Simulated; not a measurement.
# GeCl2 (model cell, started as rutile): a soft mode frozen in, part 2 of 2

Which phase does GeCl2 (model cell, started as rutile) fall into along its unstable mode, and how much energy does it gain?

DFT r2SCAN, scalar-relativistic, plane waves, PAW.

So far. Step 4 (The mode frozen in, largest atomic shift 0.22 Å): The run ends at a pressure of 1.85 GPa, with forces up to 0.12 eV/Å. Step 5 (Energy along the mode, all amplitudes (two of the runs …): The lowest of the steps tried is at 0.22 Å, 20.0 meV/atom below the parent; the bottom of the well need not coincide with a step.

The structure was built from a prototype and need not be the compound's stable phase.

## (6) Relaxing from the distorted cell

Starting from the lowest point found, all atoms and the cell are let go, so that strain and other modes of the same symmetry can join in.

input.yaml

```yaml
crystal:
  lattice:
    - [6.3207850091, 0.0, 0.0]
    - [0.0, 6.3207850091, 0.0]
    - [0.0, 0.0, 7.8904741693]
  atoms:
    - { symbol: Ge, position: [-0.0191294813, 0.0191294813, 0.0] }
    - { symbol: Ge, position: [0.0191294813, -0.0191294813, 0.5] }
    - { symbol: Ge, position: [0.4808705187, 0.4808705187, 0.25] }
    - { symbol: Ge, position: [0.5191294813, 0.5191294813, 0.75] }
    - { symbol: Cl, position: [0.2916012524, 0.3056865678, 0.0267158085] }
    - { symbol: Cl, position: [0.3056865678, 0.2916012524, 0.4732841915] }
    - { symbol: Cl, position: [0.6943134322, 0.7083987476, -0.0267158085] }
    - { symbol: Cl, position: [0.7083987476, 0.6943134322, 0.5267158085] }
    - { symbol: Cl, position: [0.7916012524, 0.1943134322, 0.2232841915] }
    - { symbol: Cl, position: [0.8056865678, 0.2083987476, 0.7767158085] }
    - { symbol: Cl, position: [0.1943134322, 0.7916012524, 0.2767158085] }
    - { symbol: Cl, position: [0.2083987476, 0.8056865678, 0.7232841915] }
kpoints:
  mp_grid: { grid: [4, 4, 4] }
hamiltonian:
  xc: r2scan
scf:
  occupations: { method: fixed }
output:
  forces: true
  stress: true
  eigenvalues: true
relax:
  adjacent_minimum: "off"
  f_tol: 0.002
  max_steps: 120
  cell: { stress_tol: 0.03 }
```

The run is started by

```
$ dft run input.yaml --threads 8 --pin off --max-ram 14336MiB --backend cpu --events-out ev --progress --plain --runs-dir out
```

Numbers of over 12 decimals in the logs are rounded to 6 here.

What it wrote:

```text
[...]
Crystal: 12 atoms, lattice volume = 315.243 Å³
Basis set: ecut = 500 eV, 8073 PW (Γ), exchange–correlation on 192×192×240 points (64 copies of the dense FFT grid, shifted against one another)
Bands: 68, of which v1, the nominal top of the filled ones, is band 56 counted from 1 (55 counted from 0)
Symmetry: 8 space group operations
[...]
k-points: 18 of 64
[...]
SCF iter   1: F=—  HF=-25889.624697 eV  |F-HF|=—  |Δ(HF+E_count)|=         —  Δρ=5.14e-3  dr2=5.16e-2  dr2_τ=2.44e-2  ethr=1.77e-3  ⟨swp⟩=5.0  Hψ=4004  notcnv=0  defer=169
[...]
SCF iter   7: F=-25889.672152 eV  HF=-25889.672152 eV  |F-HF|=4.51e-8  |Δ(HF+E_count)|=   3.85e-7  Δρ=3.07e-6  dr2=4.70e-8  dr2_τ=1.71e-9  ethr=8.93e-11  ⟨swp⟩=12.3  Hψ=6158  notcnv=0
SCF 1 converged in 7 iterations: F = -25889.672152 eV  dr2 = 4.70e-8
[...]
relax step   1: F+E_penalty+E_count = -25889.67215202 eV  Δ(F+E_penalty+E_count) = +0.000e0 eV  max|allowed force component| = 1.156e-1 eV/Å  Δτ_max = 0.0000 Å  P = +1.850 GPa  Ω = 315.243 Å³  (7 SCF iters, dr2 threshold 1.00e-7 eV, accepted)
Crystal: 12 atoms, lattice volume = 343.896 Å³
Basis set: ecut = 500 eV, 8697 PW (Γ), exchange–correlation on 192×192×240 points (64 copies of the dense FFT grid, shifted against one another)
[...]
iter 1 solved again at ethr=2.34e-4 eV; its pass at ethr=3.10e-3 eV (dr2=2.62e-1 eV) is discarded
[...]
SCF iter   7: F=-25889.884600 eV  HF=-25889.884599 eV  |F-HF|=7.89e-7  |Δ(HF+E_count)|=   8.54e-6  Δρ=1.16e-5  dr2=7.65e-7  dr2_τ=3.05e-8  ethr=1.07e-9  ⟨swp⟩=9.1  Hψ=6311  notcnv=0
SCF 2 converged in 7 iterations: F = -25889.884600 eV  dr2 = 7.65e-7
[...]
relax step   2: F+E_penalty+E_count = -25889.88460025 eV  Δ(F+E_penalty+E_count) = -2.124e-1 eV  max|allowed force component| = 2.265e-1 eV/Å  Δτ_max = 0.1009 Å  P = -0.651 GPa  Ω = 343.896 Å³  energy of the carried Pulay correction = -3.775e-3 eV  (7 SCF iters, dr2 threshold 1.20e-6 eV, accepted)
Crystal: 12 atoms, lattice volume = 345.494 Å³
Basis set: ecut = 500 eV, 8779 PW (Γ), exchange–correlation on 192×192×240 points (64 copies of the dense FFT grid, shifted against one another)
[...]
SCF iter   6: F=-25889.924326 eV  HF=-25889.924327 eV  |F-HF|=6.23e-7  |Δ(HF+E_count)|=   2.36e-6  Δρ=1.26e-5  dr2=4.65e-7  dr2_τ=1.20e-8  ethr=1.07e-9  ⟨swp⟩=11.2  Hψ=6003  notcnv=0
SCF 3 converged in 6 iterations: F = -25889.924326 eV  dr2 = 4.65e-7
[...]
relax step   3: F+E_penalty+E_count = -25889.92432596 eV  Δ(F+E_penalty+E_count) = -3.973e-2 eV  max|allowed force component| = 2.088e-1 eV/Å  Δτ_max = 0.0723 Å  P = -0.682 GPa  Ω = 345.494 Å³  energy of the carried Pulay correction = -3.976e-3 eV  (6 SCF iters, dr2 threshold 1.20e-6 eV, accepted)
[...]
relax step   4: F+E_penalty+E_count = -25890.02120706 eV  Δ(F+E_penalty+E_count) = -9.688e-2 eV  max|allowed force component| = 1.314e-1 eV/Å  Δτ_max = 0.1270 Å  P = -0.309 GPa  Ω = 348.406 Å³  energy of the carried Pulay correction = -4.339e-3 eV  (7 SCF iters, dr2 threshold 1.20e-6 eV, accepted)
[...]
relax step   5: F+E_penalty+E_count = -25890.03600704 eV  Δ(F+E_penalty+E_count) = -1.480e-2 eV  max|allowed force component| = 1.424e-1 eV/Å  Δτ_max = 0.0552 Å  P = +0.454 GPa  Ω = 354.311 Å³  energy of the carried Pulay correction = -5.067e-3 eV  (7 SCF iters, dr2 threshold 1.08e-6 eV, accepted)
[...]
relax step   6: F+E_penalty+E_count = -25890.04069344 eV  Δ(F+E_penalty+E_count) = -4.686e-3 eV  max|allowed force component| = 4.951e-2 eV/Å  Δτ_max = 0.0953 Å  P = -0.245 GPa  Ω = 357.665 Å³  energy of the carried Pulay correction = -5.475e-3 eV  (7 SCF iters, dr2 threshold 1.20e-6 eV, accepted)
[...]
relax step   7: F+E_penalty+E_count = -25890.05553494 eV  Δ(F+E_penalty+E_count) = -1.484e-2 eV  max|allowed force component| = 1.013e-2 eV/Å  Δτ_max = 0.0346 Å  P = +0.062 GPa  Ω = 353.548 Å³  energy of the carried Pulay correction = -4.974e-3 eV  (7 SCF iters, dr2 threshold 2.79e-7 eV, accepted)
[...]
relax step   8: F+E_penalty+E_count = -25890.05559825 eV  Δ(F+E_penalty+E_count) = -6.331e-5 eV  max|allowed force component| = 7.296e-3 eV/Å  Δτ_max = 0.0102 Å  P = -0.056 GPa  Ω = 355.520 Å³  energy of the carried Pulay correction = -5.215e-3 eV  (6 SCF iters, dr2 threshold 4.82e-8 eV, accepted)
[...]
relax step   9: F+E_penalty+E_count = -25890.05594315 eV  Δ(F+E_penalty+E_count) = -3.449e-4 eV  max|allowed force component| = 5.708e-4 eV/Å  Δτ_max = 0.0030 Å  P = +0.002 GPa  Ω = 354.577 Å³  energy of the carried Pulay correction = -5.100e-3 eV  (6 SCF iters, dr2 threshold 2.65e-8 eV, accepted)
Basis set: ecut = 500 eV, 8987 PW (Γ), exchange–correlation on 192×192×256 points (64 copies of the dense FFT grid, shifted against one another)
[...]
SCF iter   8: F=-25890.061689 eV  HF=-25890.061689 eV  |F-HF|=1.82e-11  |Δ(HF+E_count)|=  2.91e-11  Δρ=1.89e-8  dr2=2.61e-12  dr2_τ=9.91e-14  ethr=1.00e-12  ⟨swp⟩=4.0  Hψ=3816  notcnv=0
SCF 10 converged in 8 iterations: F = -25890.061689 eV  dr2 = 2.61e-12
[...]
relax step  10: F+E_penalty+E_count = -25890.06168928 eV  Δ(F+E_penalty+E_count) = -5.746e-3 eV  max|allowed force component| = 6.095e-4 eV/Å  Δτ_max = 0.0000 Å  P = +0.002 GPa  Ω = 354.577 Å³  stress off target by 3.02e-3 GPa  SCF on the basis re-selected at this cell (its energy is not comparable with the rows above)  (8 SCF iters)
basis re-selected at this cell: Δ(F+E_penalty+E_count) = -5.746e-3 eV, ΔP = +0.000 GPa vs the last step (what re-selecting the basis moved, of the pressure what is left beyond the Pulay correction that the steps carried, after the strain that the cell walked since its last selection, with what the two solves' SCF thresholds leave and, on support functions, any second-order correction that the steps lacked; it is no measure of the basis error at this ecutwfc). The dense FFT grid was sized anew with the basis: this SCF ran on 48×48×64 points, the steps before it on 48×48×60, so part of this shift can come from that change (see relax.cell in the input reference). [rest of the remark cut]
SCF converged after 8 iterations
Free energy (F): -25890.061689 eV
[...]
Internal energy: -25890.061689 eV  (E = F + TS)
E sigma→0 (E₀):  -25890.061689 eV
Fermi energy:    1.660893 eV
[...]
--- Forces (eV/Å), atoms counted from 1 ---
  atom   1  Ge     0.00060948    -0.00060948     0.00000000
  atom   2  Ge    -0.00060948     0.00060948     0.00000000
  atom   3  Ge     0.00060948     0.00060948     0.00000000
  atom   4  Ge    -0.00060948    -0.00060948     0.00000000
  atom   5  Cl    -0.00035205    -0.00009330     0.00005611
  atom   6  Cl    -0.00009330    -0.00035205    -0.00005611
  atom   7  Cl     0.00009330     0.00035205    -0.00005611
  atom   8  Cl     0.00035205     0.00009330     0.00005611
  atom   9  Cl    -0.00035205     0.00009330    -0.00005611
  atom  10  Cl    -0.00009330     0.00035205     0.00005611
  atom  11  Cl     0.00009330    -0.00035205     0.00005611
  atom  12  Cl     0.00035205    -0.00009330    -0.00005611
  max |Σ_I F_I| component: 1.73e-17 eV/Å
--- Stress (GPa, compression-positive) ---
        0.003024       0.000000       0.000000
        0.000000       0.003024       0.000000
        0.000000       0.000000       0.000480
  P = ⅓ Tr σ = 0.0022 GPa (0.022 kbar)
--- Band table (eV; the first three rows and the last of 18) ---
  k-point 0: bands = [... 52 lower, 0.3512, 0.9350, 0.9350, 1.6609, 4.8014, 5.2475, 5.2475, 5.5735, ... 8 higher]
  k-point 1: bands = [... 52 lower, 0.3188, 0.6985, 1.2582, 1.6439, 4.8726, 5.2004, 5.5364, 5.6585, ... 8 higher]
  k-point 2: bands = [... 52 lower, 0.4344, 0.4344, 1.5257, 1.5257, 5.0827, 5.0827, 5.7708, 5.7708, ... 8 higher]
  k-point 17: bands = [... 52 lower, 0.7606, 0.7606, 0.7606, 0.7606, 5.6894, 5.6894, 5.6894, 5.6894, ... 8 higher]
--- Relaxed structure (9 steps of the walk, 9 accepted, 1 SCFs on fresh bases) ---
  F+E_penalty+E_count = -25890.06168928 eV   max|allowed force component| = 6.095e-4 eV/Å   (the final SCF, on the basis selected at the relaxed cell)
  cell:  # Å, volume = 354.5765 Å³
    - [6.359626, 0, 0.0]
    - [0, 6.359626, 0]
    - [0.0, 0, 8.766916]
  atoms:
    - { symbol: Ge, position: [-0.029719, 0.029719, 3.022942257068077e-19] }
    - { symbol: Ge, position: [0.029719, -0.029719, 0.5] }
    - { symbol: Ge, position: [0.470281, 0.470281, 0.25] }
    - { symbol: Ge, position: [0.529719, 0.529719, 0.750000] }
    - { symbol: Cl, position: [0.261203, 0.342802, 0.052703] }
    - { symbol: Cl, position: [0.342802, 0.261203, 0.447297] }
    - { symbol: Cl, position: [0.657198, 0.738797, -0.052703] }
    - { symbol: Cl, position: [0.738797, 0.657198, 0.552703] }
    - { symbol: Cl, position: [0.761203, 0.157198, 0.197297] }
    - { symbol: Cl, position: [0.842802, 0.238797, 0.802703] }
    - { symbol: Cl, position: [0.157198, 0.761203, 0.302703] }
    - { symbol: Cl, position: [0.238797, 0.842802, 0.697297] }
```

It took 2.9 min on 8 threads of Arm Neoverse N1, shared host; peak memory 2.1 GiB.

Relaxation path:

| step | energy less that of the first step (eV) | largest force component (eV/Å) | pressure (GPa) | volume (Å³) |
| --- | --- | --- | --- | --- |
| 1 | 0.0000 | 0.1156 | 1.85 | 315.24 |
| 2 | -0.2124 | 0.2265 | -0.65 | 343.90 |
| 3 | -0.2522 | 0.2088 | -0.68 | 345.49 |
| 4 | -0.3491 | 0.1314 | -0.31 | 348.41 |
| 5 | -0.3639 | 0.1424 | 0.45 | 354.31 |
| 6 | -0.3685 | 0.0495 | -0.25 | 357.66 |
| 7 | -0.3834 | 0.0101 | 0.06 | 353.55 |
| 8 | -0.3834 | 0.0073 | -0.06 | 355.52 |
| 9 | -0.3838 | 0.0006 | 0.00 | 354.58 |
| 10* | -0.3895 | 0.0006 | 0.00 | 354.58 |

Relaxation steps marked * repeat the geometry before them on a plane-wave basis chosen anew for their cell, so energy and pressure can jump there.

The run keeps the 8 symmetry operations that it works with, so distortions that break them were not tested.

| conventional cell, symmetrised | before | after | change |
| --- | --- | --- | --- |
| a (Å) | 6.321 | 6.360 | +0.6 % |
| b (Å) | 6.321 | 6.360 | +0.6 % |
| c (Å) | 7.890 | 8.767 | +11.1 % |
| volume (Å³/atom) | 26.27 | 29.55 | +12.5 % |

The atoms that moved most (Å, as changes of fractional coordinates times the final cell):

| atom | dx | dy | dz | length |
| --- | --- | --- | --- | --- |
| Cl10 | 0.236 | 0.193 | 0.228 | 0.381 |
| Cl12 | 0.193 | 0.236 | -0.228 | 0.381 |
| Cl6 | 0.236 | -0.193 | -0.228 | 0.381 |
| Cl5 | -0.193 | 0.236 | 0.228 | 0.381 |
| Cl11 | -0.236 | -0.193 | 0.228 | 0.381 |
| Cl9 | -0.193 | -0.236 | -0.228 | 0.381 |
| Cl7 | -0.236 | 0.193 | -0.228 | 0.381 |
| Cl8 | 0.193 | -0.236 | 0.228 | 0.381 |

Final coordinates:

```
Ge Cl
1.0
     6.35963    0.00000    0.00000
     0.00000    6.35963    0.00000
     0.00000    0.00000    8.76692
Ge Cl
4 8
Cartesian
  -0.1890 0.1890 0.0000
  0.1890 -0.1890 4.3835
  2.9908 2.9908 2.1917
  3.3688 3.3688 6.5752
  1.6612 2.1801 0.4620
  2.1801 1.6612 3.9214
  4.1795 4.6985 -0.4620
  4.6985 4.1795 4.8455
  4.8410 0.9997 1.7297
  5.3599 1.5187 7.0372
  0.9997 4.8410 2.6538
  1.5187 5.3599 6.1131
```

Numbers from this step:

```yaml
pressure: 0.002176 GPa
gap_on_the_k_mesh: 3.086 eV
volume_per_atom: 29.55 Å³
```

The distorted start has space group P4_12_12; the relaxation ends in P4_12_12.

## (7) What came out

| Quantity | Value |
| --- | --- |
| unstable mode of the parent | q = (0, 0, -0.5), 105i cm⁻¹ |
| depth at the lowest point sampled | 20.0 meV/atom |
| largest atomic shift at that point | 0.22 Å |
| space group reached (within 0.01 Å) | P4_12_12 |
| energy gained over the parent (first relaxation, on the mesh of the frozen mode) | 52.4 meV/atom |
| volume per atom, phase reached | 29.5 Å³ |
| gap on the k-mesh, phase reached | 3.09 eV |

In words: Along this mode the structure falls into P4_12_12, 52.4 meV/atom below the parent. At the parent's cell the well is 19.95 meV/atom deep on the steps tried, with its lowest point at a shift of 0.22 Å. Relaxing atoms and cell changes the gain by +32.46 meV/atom against the lowest step (energies at zero smearing). Most of the total comes from this relaxation. The modes of the phase reached were not computed on this path. Of the 6 patterns followed to their end from this parent, this one reaches the lowest energy. Each path keeps the symmetry of its pattern, so a lower phase may lie along a pattern not tried. The q mesh is too sparse to interpolate, so only the solved wavevectors are given. The program warns that the interpolation holds no quadrupole term, so branches close to Γ can be off in this crystal. The volume moved by more than a tenth on the k mesh of the start, so the energy gain is rough. The starting cell was built on a prototype and not taken from a measurement, so the phase need not exist.

[Logs are printed without paths, hosts, clocks, repeated set-up lines and the standing remarks that a program may print on its own settings, such as how far it seeks lower states.]

[Hosts, paths, dates, database ids (printed as entryN), source tags and the programs' standing remarks are cut or masked in the printed files.]
